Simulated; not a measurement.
# NbGa2 (built on the sites of a database entry of NbB2): phonon inputs changed, part 2 of 2

Aim: a phonon run on NbGa2 (built on the sites of a database entry of NbB2) at the usual settings, then tests of other inputs against it.

DFT PBE+D3(BJ), scalar-relativistic, plane waves, PAW.

So far, highest frequency on the path or at a solved wavevector (cm⁻¹): step 3 (the dispersion) 271.

The structure was built from a prototype and need not be the compound's stable phase.

### Step 4. Test: field response on

The change under test: field response on. The response to a static field needs a gap. Against the base run the input also has no q mesh and a cap on SCF iterations.

Input file input.yaml:

```yaml
crystal:
  lattice:
    - [4.4348098941, 0.0, 0.0]
    - [-2.2174049471, 3.8406580293, 0.0]
    - [0.0, 0.0, 2.7610517941]
  atoms:
    - { symbol: Nb, position: [0.0, 0.0, 0.0] }
    - { symbol: Ga, position: [0.3333333333, 0.6666666667, 0.5] }
    - { symbol: Ga, position: [0.6666666667, 0.3333333333, 0.5] }
kpoints:
  mp_grid: { grid: [12, 12, 16] }
hamiltonian:
  xc: pbe
  dispersion: d3bj
scf:
  occupations: { method: methfessel_paxton, width: 0.2 }
  max_iter: 70
output:
  eigenvalues: true
phonons:
  method: dfpt
  dielectric: true
  rigid_motions: translations
```

On the command line:

```console
$ dft run input.yaml --threads 8 --pin off --max-ram 14336MiB --backend cpu --events-out ev --progress --plain --runs-dir out
```

Numbers of over 12 decimals in the logs are rounded to 6 here.

The program printed:

```text
Error: inconsistent input (total_charge, phonons.dielectric): the neutral cell has an odd electron count (39.000), which no filling of whole bands holds here — the response to a homogeneous field is an insulator's; give the cell's own charge, if that leaves an even count, or lock an odd total moment (magnetization.spin_polarized: true, magnetization.spin_locking.lock_magnetization: hard, an odd magnetization.initial_magnetization), or remove phonons.dielectric
```

Wall time 0.07 s (8 threads of Arm Neoverse N1, shared host); peak memory 0.089 GiB.

The input was rejected at the start.

The program's message: “Error: inconsistent input (total_charge, phonons.dielectric): the neutral cell has an odd electron count (39.000), which no filling of whole bands holds here — the response to a homogeneous field is a …”

The fault put into the input: a field response asked of a metal.

### Step 5. Test: first element's mass doubled

The change under test: first element's mass doubled. Force constants stay, and frequencies scale with the masses. Against the base run the input also has a 2×2×2 q mesh.

input.yaml, the sections that differ from step 4:

```yaml
scf:
  occupations: { method: methfessel_paxton, width: 0.2 }
phonons:
  method: dfpt
  qmesh: [2, 2, 2]
  temperatures: { t_max: 1000, t_step: 50 }
  qpath:
    path:
      - [[0.0, 0.0, 0.0], [0.5, 0.0, 0.0], [0.33333333, 0.33333333, 0.0], [0.0, 0.0, 0.0], [0.0, 0.0, 0.5], [0.5, 0.0, 0.5], [0.33333333, 0.33333333, 0.5], [0.0, 0.0, 0.5]]
      - [[0.5, 0.0, 0.5], [0.5, 0.0, 0.0]]
      - [[0.33333333, 0.33333333, 0.5], [0.33333333, 0.33333333, 0.0]]
    npoints: 10
  masses: [{ species: Nb, mass: 185.813 }]
# crystal, kpoints, hamiltonian, output: as in step 4
```

The program printed:

```text
[...]
Crystal: 3 atoms, lattice volume = 47.028 Å³
Basis set: ecut = 420 eV, 939 PW (Γ), exchange–correlation on 60×60×40 points (8 copies of the dense FFT grid, shifted against one another)
Bands: 24, of which v1, the nominal top of the filled ones, is band 20 counted from 1 (19 counted from 0)
Symmetry: 24 space group operations
k-points: 171 of 2304
[...]
SCF iter   1: F=—  HF=-12120.169180 eV  |F-HF|=—  |Δ(HF+E_count)|=         —  Δρ=8.68e-3  dr2=4.72e-2  ethr=1.77e-3  ⟨swp⟩=5.0  Hψ=16256  notcnv=0
[...]
SCF iter   8: F=-12120.155972 eV  HF=-12120.155972 eV  |F-HF|=0.00e0  |Δ(HF+E_count)|=  1.36e-10  S|Δr|=    0.00e0  Δρ=1.25e-7  dr2=2.88e-12  ethr=1.00e-12  ⟨swp⟩=4.4  Hψ=19121  notcnv=0
SCF 1 converged in 8 iterations: F = -12120.155972 eV  dr2 = 2.88e-12
[...]
SCF converged after 8 iterations
[...]
Free energy (F): -12120.155972 eV
[...]
Internal energy: -12120.159324 eV  (E = F + TS)
E sigma→0 (E₀):  -12120.156810 eV
Entropy (-TS):   0.003352 eV (1.117 meV/atom)
Fermi energy:    15.350584 eV
[...]
--- Band table (eV; the first three rows and the last of 171) ---
  k-point 0: bands = [... 16 lower, 11.4003, 12.9188, 13.0190, 17.0636, 17.0636, 18.2252, 18.2252, 20.6496]
  k-point 1: bands = [... 16 lower, 11.4790, 13.0741, 13.0859, 16.6040, 16.6040, 18.6784, 18.6784, 20.5990]
  k-point 2: bands = [... 16 lower, 11.7132, 13.2880, 13.4979, 15.8397, 15.8397, 19.4414, 19.4414, 20.2036]
  k-point 170: bands = [... 16 lower, 12.3595, 12.3595, 13.9147, 16.1686, 16.9237, 16.9237, 17.4695, 17.4695]
[...]
ASR residual: 3.895e-5 → 0.000e0 eV/Å²; symmetrization residual: 6.253e-6 eV/Å²
[...]
ASR residual per site (eV/Å²): 3.90e-5 2.48e-5 2.48e-5
  Γ frequencies (cm⁻¹): 0.00 0.00 0.00 83.13 111.87 137.64 137.64 226.07 226.07
--- Phonons (arbitrary-q DFPT): 4 irreducible q on the 2×2×2 mesh ---
[...]
interpolated dispersion: 93 rows × 9 modes
[...]
zero-point energy: 0.078191 eV/cell   skipped modes (ω ≤ 0): 23, of them read as no rigid motion or as one in doubt: 20 (4.048e-2 modes/cell left out, lowest -17.86 cm⁻¹)   left out of the sums: 4.56e-3 of the cell's modes: C_V's classical limit lies that fraction below 3 k_B per atom; for a crystal, a wire or a layer, F and S can be off by more, and a phonons.interpolated_qmesh denser along its periods is the remedy for the sampling
```

Wall time 3.4 min (8 threads); peak memory 1.5 GiB.

This step gave:

```yaml
lowest_frequency_on_the_path: -17.86 cm⁻¹
highest_frequency_on_the_path_or_at_a_solved_wavevector: 245.6 cm⁻¹
lowest_mode_on_the_q_mesh_acoustic_modes_at_gamma_apart: 14.6 cm⁻¹
```

Frequencies (cm⁻¹) solved at each irreducible wavevector; negative means imaginary. Frequencies by wavevector, by row:

```tsv
q in reciprocal lattice units	star	mode 1	mode 2	mode 3	mode 4	mode 5	mode 6	mode 7	mode 8	mode 9
0 0 0	1	0	0	0	83.1	111.9	137.6	137.6	226.1	226.1
0 0 -0.5	1	130.6	130.6	133.8	133.8	142.7	157	186.6	221.4	221.4
0 -0.5 0	3	14.6	76.8	93.1	103.5	103.5	104.1	151.9	213.3	235
0 -0.5 -0.5	3	57.5	98.5	106.4	155.4	162.3	166.2	202.1	221.3	232.6
```

With first element's mass doubled the lowest optical mode at Γ goes from 83.1 to 83.1 cm⁻¹ and the highest from 226.1 to 226.1 cm⁻¹.

### Step 6. Outcome

- highest optical mode at the zone centre (no LO-TO term), base: 226 cm⁻¹
- lowest optical zone-centre mode, base: 83.1 cm⁻¹
- highest optical mode at the zone centre (no LO-TO term), first element's mass doubled: 226 cm⁻¹
- lowest optical zone-centre mode, first element's mass doubled: 83.1 cm⁻¹

What this shows: With field response on the run was refused at the start: a field response asked of a metal. With first element's mass doubled the lowest optical mode at Γ goes from 83.1 to 83.1 cm⁻¹ and the highest from 226.1 to 226.1 cm⁻¹. With no gap, or one that is small against the smearing, the frequencies hang on the k mesh and the smearing, most of all near Kohn anomalies. The phonon runs are without spin polarisation, although the cell has an odd electron count. In the phonons the program treats the change of the C6 weights of the dispersion term with coordination only in part. The starting cell was built on a prototype and not taken from a measurement, so the phase need not exist. These are harmonic frequencies at zero temperature: anharmonic shifts, linewidths and thermal expansion are left out.

[Logs are printed without paths, hosts, clocks, repeated set-up lines and the standing remarks that a program may print on its own settings, such as how far it seeks lower states.]

[Hosts, paths, dates, database ids (printed as entryN), source tags and the programs' standing remarks are cut or masked in the printed files.]
